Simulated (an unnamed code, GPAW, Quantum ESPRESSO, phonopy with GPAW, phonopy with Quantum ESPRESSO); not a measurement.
## KMgI3 (Pm-3m): frozen phonons in the unit cell

Aim: the zone-centre modes of KMgI3 (Pm-3m) from the forces on displaced atoms, in more than one program.

Calculated with the unnamed code; DFT PBE, scalar-relativistic, plane waves, PAW (first level).

The structure was built from a prototype and need not be the compound's stable phase.

## 1. The starting structure

The structure is cubic, space group Pm-3m (No. 221). Conventional cell: a = 5.665 Å, b = 5.665 Å, c = 5.665 Å, α = 90.00°, β = 90.00°, γ = 90.00°. Nearest to K lie 12 I at 4.01 Å. Nearest to Mg lie 6 I at 2.83 Å. Nearest to I lie 2 Mg at 2.83 Å and 4 K at 4.01 Å. Farther neighbours and most contacts between anions are not listed.

## 2. A probe with smearing

A cheap run with smearing and empty bands tells whether the crystal has a gap, which sets the smearing width and the k meshes later on.

input.yaml

```yaml
crystal:
  lattice:
    - [5.6648, 0.0, 0.0]
    - [0.0, 5.6648, 0.0]
    - [0.0, 0.0, 5.6648]
  atoms:
    - { symbol: K, position: [0.0, 0.0, 0.0] }
    - { symbol: Mg, position: [0.5, 0.5, 0.5] }
    - { symbol: I, position: [0.5, 0.5, 0.0] }
    - { symbol: I, position: [0.5, 0.0, 0.5] }
    - { symbol: I, position: [0.0, 0.5, 0.5] }
kpoints:
  mp_grid: { grid: [4, 4, 4] }
hamiltonian:
  xc: pbe
scf:
  occupations: { method: gaussian, width: 0.1 }
output:
  forces: true
  stress: true
  eigenvalues: true
```

Launch:

```console
dft run input.yaml --threads 2 --pin off --max-ram 5120MiB --backend cpu --events-out ev --progress --plain --runs-dir out
```

Numbers of over 12 decimals in the logs are rounded to 6 here.

Log:

```text
Engine: dft, aarch64-unknown-linux-gnu
Pseudopotentials: kind: paw
Pseudopotential: K, paw, valence charge 9, recommended cutoff 420 eV (normal), K.paw
Pseudopotential: Mg, paw, valence charge 10, recommended cutoff 420 eV (normal), Mg.paw
Pseudopotential: I, paw, valence charge 17, recommended cutoff 420 eV (normal), I.paw
Functional definition: PBE
  parameter kappa = 0.804
  parameter beta = 0.066725
  exchange = pbe_x(kappa = kappa, mu = beta*pi^2/3)
  correlation = pbe_c(beta = beta)
Crystal: 5 atoms, lattice volume = 181.783 Å³
Basis set: ecut = 420 eV, 3575 PW (Γ), exchange–correlation on 80×80×80 points (8 copies of the dense FFT grid, shifted against one another)
Bands: 42, of which v1, the nominal top of the filled ones, is band 35 counted from 1 (34 counted from 0)
Symmetry: 48 space group operations
Space group: Pm-3m (ITA 221), of the structure as read, at distance tolerance 5.7e-5 Å
k-points: 10 of 64
[...]
--- Forces (eV/Å), atoms counted from 1 ---
  atom   1  K     -0.00000000     0.00000000    -0.00000000
  atom   2  Mg     0.00000000    -0.00000000    -0.00000000
  atom   3  I      0.00000000    -0.00000000     0.00000000
  atom   4  I      0.00000000    -0.00000000     0.00000000
  atom   5  I      0.00000000     0.00000000     0.00000000
  max |Σ_I F_I| component: 1.92e-28 eV/Å
--- Stress (GPa, compression-positive) ---
        2.337833       0.000000       0.000000
        0.000000       2.337833       0.000000
        0.000000       0.000000       2.337833
  P = ⅓ Tr σ = 2.3378 GPa (23.378 kbar)
--- Band table (eV; the first three rows and the last of 10) ---
  k-point 0: bands = [... 31 lower, 3.8808, 4.3012, 4.3012, 4.3012, 6.1881, 8.2862, 9.7243, 9.7243, ... 2 higher]
  k-point 1: bands = [... 31 lower, 3.6569, 3.7239, 4.1692, 4.1692, 7.1048, 9.0697, 9.9993, 10.0424, ... 2 higher]
  k-point 2: bands = [... 31 lower, 3.3516, 3.5819, 4.1142, 4.1142, 8.4941, 9.6947, 9.9865, 10.4531, ... 2 higher]
  k-point 9: bands = [... 31 lower, 3.7720, 4.8542, 4.8542, 4.8542, 8.5026, 9.3024, 9.3024, 9.3024, ... 2 higher]
[key lines of the parts left out:]
SCF converged after 6 iterations
Free energy (F): -26005.884426 eV
Fermi energy:    5.526332 eV
```

Run time: 2 s. Hardware: 2 threads of Arm Neoverse V2, shared host; peak memory 0.43 GiB.

Worked out from the results:

* pressure: 2.338 GPa
* gap on the k-mesh: 1.334 eV
* volume per atom: 36.36 Å³

A gap of 1.3 eV opens on this mesh, so the crystal is taken as an insulator; the start stands at 2.3 GPa.

## 3. Relaxation

Harmonic phonons need atoms free of forces, and the cell at zero pressure is wanted, so the reference level first brings cell and atoms to rest.

input.yaml, the sections that differ from step 2:

```yaml
scf:
  occupations: { method: gaussian, width: 0.02 }
output:
  forces: true
  stress: true
  eigenvalues: true
  write_density: true
  write_potential: true
  elf: true
  volumetric_format: npy
relax:
  adjacent_minimum: "off"
  f_tol: 0.005
  max_steps: 80
  cell: { stress_tol: 0.05 }
# crystal, kpoints, hamiltonian: as in step 2
```

Log:

```text
[...]
Crystal: 5 atoms, lattice volume = 181.783 Å³
Basis set: ecut = 420 eV, 3575 PW (Γ), exchange–correlation on 80×80×80 points (8 copies of the dense FFT grid, shifted against one another)
Bands: 42, of which v1, the nominal top of the filled ones, is band 35 counted from 1 (34 counted from 0)
Symmetry: 48 space group operations
[...]
k-points: 10 of 64
[...]
SCF iter   1: F=—  HF=-26005.885215 eV  |F-HF|=—  |Δ(HF+E_count)|=         —  Δρ=8.05e-4  dr2=1.86e-3  ethr=1.77e-3  ⟨swp⟩=12.4  Hψ=2167  notcnv=0
[...]
SCF iter   6: F=-26005.884426 eV  HF=-26005.884426 eV  |F-HF|=1.40e-8  |Δ(HF+E_count)|=   5.54e-8  Δρ=3.92e-6  dr2=2.62e-8  ethr=1.43e-10  ⟨swp⟩=15.6  Hψ=3468  notcnv=0
SCF 1 converged in 6 iterations: F = -26005.884426 eV  dr2 = 2.62e-8
[...]
relax step   1: F+E_penalty+E_count = -26005.88442605 eV  Δ(F+E_penalty+E_count) = +0.000e0 eV  max|allowed force component| = 1.668e-28 eV/Å  Δτ_max = 0.0000 Å  P = +2.338 GPa  Ω = 181.783 Å³  (6 SCF iters, dr2 threshold 1.00e-7 eV, accepted)
[...]
relax step   2: F+E_penalty+E_count = -26005.99069158 eV  Δ(F+E_penalty+E_count) = -1.063e-1 eV  max|allowed force component| = 1.225e-29 eV/Å  Δτ_max = 0.0000 Å  P = +0.812 GPa  Ω = 192.953 Å³  energy of the carried Pulay correction = -7.493e-4 eV  (6 SCF iters, dr2 threshold 5.00e-7 eV, accepted)
[...]
relax step   4: F+E_penalty+E_count = -26006.00911024 eV  Δ(F+E_penalty+E_count) = -3.709e-4 eV  max|allowed force component| = 1.552e-29 eV/Å  Δτ_max = 0.0000 Å  P = +0.008 GPa  Ω = 200.610 Å³  energy of the carried Pulay correction = -1.238e-3 eV  (5 SCF iters, dr2 threshold 3.43e-8 eV, accepted)
[...]
relax step   5: F+E_penalty+E_count = -26006.01012863 eV  Δ(F+E_penalty+E_count) = -1.018e-3 eV  max|allowed force component| = 1.078e-29 eV/Å  Δτ_max = 0.0000 Å  P = +0.004 GPa  Ω = 200.610 Å³  stress off target by 3.83e-3 GPa  SCF on the basis re-selected at this cell (its energy is not comparable with the rows above)  (8 SCF iters)
basis re-selected at this cell: Δ(F+E_penalty+E_count) = -1.018e-3 eV, ΔP = -0.004 GPa vs the last step (what re-selecting the basis moved, of the pressure what is left beyond the Pulay correction that the steps carried, after the strain that the cell walked since its last selection, with what the two solves' SCF thresholds leave and, on support functions, any second-order correction that the steps lacked; it is no m [...]
SCF converged after 8 iterations
Free energy (F): -26006.010129 eV
[...]
Internal energy: -26006.010129 eV  (E = F + TS)
E sigma→0 (E₀):  -26006.010129 eV
Fermi energy:    4.400064 eV
[...]
--- Stress (GPa, compression-positive) ---
        0.003833      -0.000000      -0.000000
       -0.000000       0.003833       0.000000
       -0.000000       0.000000       0.003833
  P = ⅓ Tr σ = 0.0038 GPa (0.038 kbar)
--- Band table (eV; the first three rows and the last of 10) ---
  k-point 0: bands = [... 31 lower, 2.9919, 3.3139, 3.3139, 3.3139, 4.9959, 7.1590, 8.8745, 8.8745, ... 3 higher]
  k-point 1: bands = [... 31 lower, 2.8095, 2.8721, 3.2118, 3.2118, 5.9185, 7.8345, 9.1181, 9.1738, ... 3 higher]
  k-point 2: bands = [... 31 lower, 2.5559, 2.7617, 3.1718, 3.1718, 7.1614, 8.6279, 8.8838, 9.6025, ... 3 higher]
  k-point 9: bands = [... 31 lower, 2.8197, 3.8038, 3.8038, 3.8038, 7.5987, 8.1755, 8.1755, 8.1755, ... 3 higher]
--- Relaxed structure (4 steps of the walk, 4 accepted, 1 SCFs on fresh bases) ---
  F+E_penalty+E_count = -26006.01012863 eV   max|allowed force component| = 1.078e-29 eV/Å   (the final SCF, on the basis selected at the relaxed cell)
  cell:  # Å, volume = 200.6097 Å³
    - [5.853972, 0, 0]
    - [0, 5.853972, 0]
    - [0, 0, 5.853972]
  atoms:
    - { symbol: K, position: [0, 0, 0] }
    - { symbol: Mg, position: [0.5, 0.5, 0.5] }
    - { symbol: I, position: [0.5, 0.5, 0] }
    - { symbol: I, position: [0.5, 0, 0.5] }
    - { symbol: I, position: [0, 0.5, 0.5] }
```

The job ended after 13 s (2 threads; peak memory 0.47 GiB).

Step by step:

```
step  energy less that of the first step (eV)  largest force component (eV/Å)  pressure (GPa)  volume (Å³)
   1                                   0.0000                          0.0000            2.34       181.78
   2                                  -0.1063                          0.0000            0.81       192.95
   3                                  -0.1243                          0.0000            0.12       199.47
   4                                  -0.1247                          0.0000            0.01       200.61
  5*                                  -0.1257                          0.0000            0.00       200.61
```

Relaxation steps marked * repeat the geometry before them on a plane-wave basis chosen anew for their cell, so energy and pressure can jump there.

Forces are held to the 48 operations that the run works with; a distortion that breaks them can't arise in this run.

```
conventional cell, symmetrised  before  after   change
                         a (Å)   5.665  5.854   +3.3 %
                         b (Å)   5.665  5.854   +3.3 %
                         c (Å)   5.665  5.854   +3.3 %
              volume (Å³/atom)   36.36  40.12  +10.4 %
```

Final coordinates:

```cif
data_structure
_symmetry_space_group_name_H-M 'P 1'
_symmetry_Int_Tables_number 1
_cell_length_a 5.8540
_cell_length_b 5.8540
_cell_length_c 5.8540
_cell_angle_alpha 90.000
_cell_angle_beta 90.000
_cell_angle_gamma 90.000
_cell_volume 200.61
loop_
_atom_site_label
_atom_site_type_symbol
_atom_site_fract_x
_atom_site_fract_y
_atom_site_fract_z
_atom_site_occupancy
K1 K 0.00000 0.00000 0.00000 1
Mg2 Mg 0.50000 0.50000 0.50000 1
I3 I 0.50000 0.50000 0.00000 1
I4 I 0.50000 0.00000 0.50000 1
I5 I 0.00000 0.50000 0.50000 1
```

Numbers from this step:

* pressure: 0.003833 GPa
* gap on the k-mesh: 1.192 eV
* volume per atom: 40.12 Å³

## 4. Relaxation

The search is taken up again from its last cell.

Changes to input.yaml since step 3:

```diff
@@ -2,5 +2,5 @@
   lattice:
-    - [5.6648, 0.0, 0.0]
-    - [0.0, 5.6648, 0.0]
-    - [0.0, 0.0, 5.6648]
+    - [5.8539717939, 0.0, 0.0]
+    - [0.0, 5.8539717939, 0.0]
+    - [0.0, 0.0, 5.8539717939]
   atoms:
```

Log:

```text
[...]
Crystal: 5 atoms, lattice volume = 200.610 Å³
Basis set: ecut = 420 eV, 3887 PW (Γ), exchange–correlation on 80×80×80 points (8 copies of the dense FFT grid, shifted against one another)
Bands: 42, of which v1, the nominal top of the filled ones, is band 35 counted from 1 (34 counted from 0)
Symmetry: 48 space group operations
[...]
k-points: 10 of 64
[...]
SCF iter   1: F=—  HF=-26006.010444 eV  |F-HF|=—  |Δ(HF+E_count)|=         —  Δρ=8.39e-4  dr2=2.41e-3  ethr=1.77e-3  ⟨swp⟩=12.1  Hψ=2146  notcnv=0
[...]
SCF iter   6: F=-26006.010129 eV  HF=-26006.010129 eV  |F-HF|=4.70e-9  |Δ(HF+E_count)|=   3.99e-7  Δρ=5.20e-6  dr2=5.15e-8  ethr=1.43e-10  ⟨swp⟩=15.2  Hψ=3228  notcnv=0
SCF 1 converged in 6 iterations: F = -26006.010129 eV  dr2 = 5.15e-8
[...]
relax step   1: F+E_penalty+E_count = -26006.01012861 eV  Δ(F+E_penalty+E_count) = +0.000e0 eV  max|allowed force component| = 2.909e-28 eV/Å  Δτ_max = 0.0000 Å  P = +0.004 GPa  Ω = 200.610 Å³  (6 SCF iters, dr2 threshold 1.00e-7 eV, accepted)
[...]
eigensolver tolerance schedule: the retry pair's looser diagonalisation over-reported the residual by 3997.30 of it (diagonalisation noise at 0.73 of the residual, at the tolerance the schedule requests for it); recorded, not acted on — ethr = c·dr2/N_el stays at c = 1.0e-1
[...]
SCF 2 converged in 6 iterations: F = -26006.010129 eV  dr2 = 2.15e-12
relax step   2: F+E_penalty+E_count = -26006.01012863 eV  Δ(F+E_penalty+E_count) = -2.308e-8 eV  max|allowed force component| = 3.289e-28 eV/Å  Δτ_max = 0.0000 Å  P = +0.004 GPa  Ω = 200.610 Å³  stress off target by 3.83e-3 GPa  SCF on the basis re-selected at this cell (its energy is not comparable with the rows above)  (6 SCF iters)
[...]
SCF converged after 6 iterations
Free energy (F): -26006.010129 eV
[...]
Internal energy: -26006.010129 eV  (E = F + TS)
E sigma→0 (E₀):  -26006.010129 eV
Fermi energy:    4.400061 eV
[...]
--- Stress (GPa, compression-positive) ---
        0.003833       0.000000       0.000000
        0.000000       0.003833      -0.000000
        0.000000       0.000000       0.003833
  P = ⅓ Tr σ = 0.0038 GPa (0.038 kbar)
--- Band table (eV; the first three rows and the last of 10) ---
  k-point 0: bands = [... 31 lower, 2.9919, 3.3139, 3.3139, 3.3139, 4.9959, 7.1590, 8.8745, 8.8745, ... 3 higher]
  k-point 1: bands = [... 31 lower, 2.8095, 2.8721, 3.2118, 3.2118, 5.9185, 7.8345, 9.1181, 9.1738, ... 3 higher]
  k-point 2: bands = [... 31 lower, 2.5559, 2.7617, 3.1718, 3.1718, 7.1614, 8.6279, 8.8838, 9.6025, ... 3 higher]
  k-point 9: bands = [... 31 lower, 2.8196, 3.8038, 3.8038, 3.8038, 7.5987, 8.1755, 8.1755, 8.1755, ... 3 higher]
--- Relaxed structure (1 steps of the walk, 1 accepted, 1 SCFs on fresh bases) ---
[...]
cell:  # Å, volume = 200.6097 Å³
    - [5.8539717939, 0.0, 0.0]
    - [0.0, 5.8539717939, 0.0]
    - [0.0, 0.0, 5.8539717939]
  atoms:
    - { symbol: K, position: [0.0, 0.0, 0.0] }
    - { symbol: Mg, position: [0.500000, 0.500000, 0.500000] }
    - { symbol: I, position: [0.500000, 0.500000, 0.0] }
    - { symbol: I, position: [0.500000, 0.0, 0.500000] }
    - { symbol: I, position: [0.0, 0.500000, 0.500000] }
```

The job ended after 6 s (2 threads; peak memory 0.47 GiB; 11 s of CPU time).

Little changed from the start: no atom moved by 0.005 Å and no cell edge by 0.1 %.

## 5. Tight relaxation

Linear response wants forces and stress near zero, so the relaxation is tightened. Mesh or smearing change with it, which can move the cell a little.

input.yaml, the sections that differ from step 4:

```yaml
scf:
  occupations: { method: fixed }
output:
  forces: true
  stress: true
  eigenvalues: true
relax:
  adjacent_minimum: "off"
  f_tol: 0.001
  max_steps: 60
  cell: { stress_tol: 0.01 }
# crystal, kpoints, hamiltonian: as in step 4
```

Log:

```text
[...]
Crystal: 5 atoms, lattice volume = 200.610 Å³
Basis set: ecut = 420 eV, 3887 PW (Γ), exchange–correlation on 80×80×80 points (8 copies of the dense FFT grid, shifted against one another)
Bands: 42, of which v1, the nominal top of the filled ones, is band 35 counted from 1 (34 counted from 0)
Symmetry: 48 space group operations
[...]
k-points: 10 of 64
[...]
SCF iter   1: F=—  HF=-26006.010375 eV  |F-HF|=—  |Δ(HF+E_count)|=         —  Δρ=8.37e-4  dr2=2.55e-3  ethr=1.77e-3  ⟨swp⟩=5.6  Hψ=1507  notcnv=0  defer=47
[...]
SCF iter   6: F=-26006.010129 eV  HF=-26006.010129 eV  |F-HF|=2.08e-8  |Δ(HF+E_count)|=   7.67e-8  Δρ=5.85e-6  dr2=6.34e-8  ethr=1.43e-10  ⟨swp⟩=16.0  Hψ=2993  notcnv=0
SCF 1 converged in 6 iterations: F = -26006.010129 eV  dr2 = 6.34e-8
[...]
relax step   1: F+E_penalty+E_count = -26006.01012860 eV  Δ(F+E_penalty+E_count) = +0.000e0 eV  max|allowed force component| = 1.727e-28 eV/Å  Δτ_max = 0.0000 Å  P = +0.004 GPa  Ω = 200.610 Å³  (6 SCF iters, dr2 threshold 1.00e-7 eV, accepted)
[...]
SCF 2 converged in 6 iterations: F = -26006.010129 eV  dr2 = 1.20e-12
relax step   2: F+E_penalty+E_count = -26006.01012863 eV  Δ(F+E_penalty+E_count) = -2.895e-8 eV  max|allowed force component| = 3.869e-28 eV/Å  Δτ_max = 0.0000 Å  P = +0.004 GPa  Ω = 200.610 Å³  stress off target by 3.83e-3 GPa  SCF on the basis re-selected at this cell (its energy is not comparable with the rows above)  (6 SCF iters)
[...]
SCF converged after 6 iterations
Free energy (F): -26006.010129 eV
[...]
Internal energy: -26006.010129 eV  (E = F + TS)
E sigma→0 (E₀):  -26006.010129 eV
Fermi energy:    3.803820 eV
[...]
--- Stress (GPa, compression-positive) ---
        0.003833      -0.000000      -0.000000
       -0.000000       0.003833       0.000000
        0.000000      -0.000000       0.003833
  P = ⅓ Tr σ = 0.0038 GPa (0.038 kbar)
--- Band table (eV; the first three rows and the last of 10) ---
  k-point 0: bands = [... 31 lower, 2.9919, 3.3139, 3.3139, 3.3139, 4.9959, 7.1590, 8.8745, 8.8745, ... 3 higher]
  k-point 1: bands = [... 31 lower, 2.8095, 2.8721, 3.2118, 3.2118, 5.9185, 7.8345, 9.1181, 9.1738, ... 3 higher]
  k-point 2: bands = [... 31 lower, 2.5559, 2.7617, 3.1718, 3.1718, 7.1614, 8.6279, 8.8838, 9.6025, ... 3 higher]
  k-point 9: bands = [... 31 lower, 2.8196, 3.8038, 3.8038, 3.8038, 7.5987, 8.1755, 8.1755, 8.1755, ... 3 higher]
--- Relaxed structure (1 steps of the walk, 1 accepted, 1 SCFs on fresh bases) ---
[...]
cell:  # Å, volume = 200.6097 Å³
    - [5.8539717939, 0.0, 0.0]
    - [0.0, 5.8539717939, 0.0]
    - [0.0, 0.0, 5.8539717939]
  atoms:
    - { symbol: K, position: [0.0, 0.0, 0.0] }
    - { symbol: Mg, position: [0.500000, 0.500000, 0.500000] }
    - { symbol: I, position: [0.500000, 0.500000, 0.0] }
    - { symbol: I, position: [0.500000, 0.0, 0.500000] }
    - { symbol: I, position: [0.0, 0.500000, 0.500000] }
```

Run time: 5.2 s. Hardware: 2 threads; peak memory 0.46 GiB; 10 s of CPU time.

Little changed from the start: no atom moved by 0.005 Å and no cell edge by 0.1 %.

The pressure is down to 0.004 GPa, small enough for phonons.

[end of part 1 of 3]

[Host names and launcher messages were left out of these logs when they were recorded.]

[Logs are printed without paths, hosts, clocks, repeated set-up lines and the standing remarks that a program may print on its own settings, such as how far it seeks lower states.]

[Hosts, paths, dates, database ids (printed as entryN), source tags and the programs' standing remarks are cut or masked in the printed files.]

[This study's Quantum ESPRESSO runs used version 7.5.]
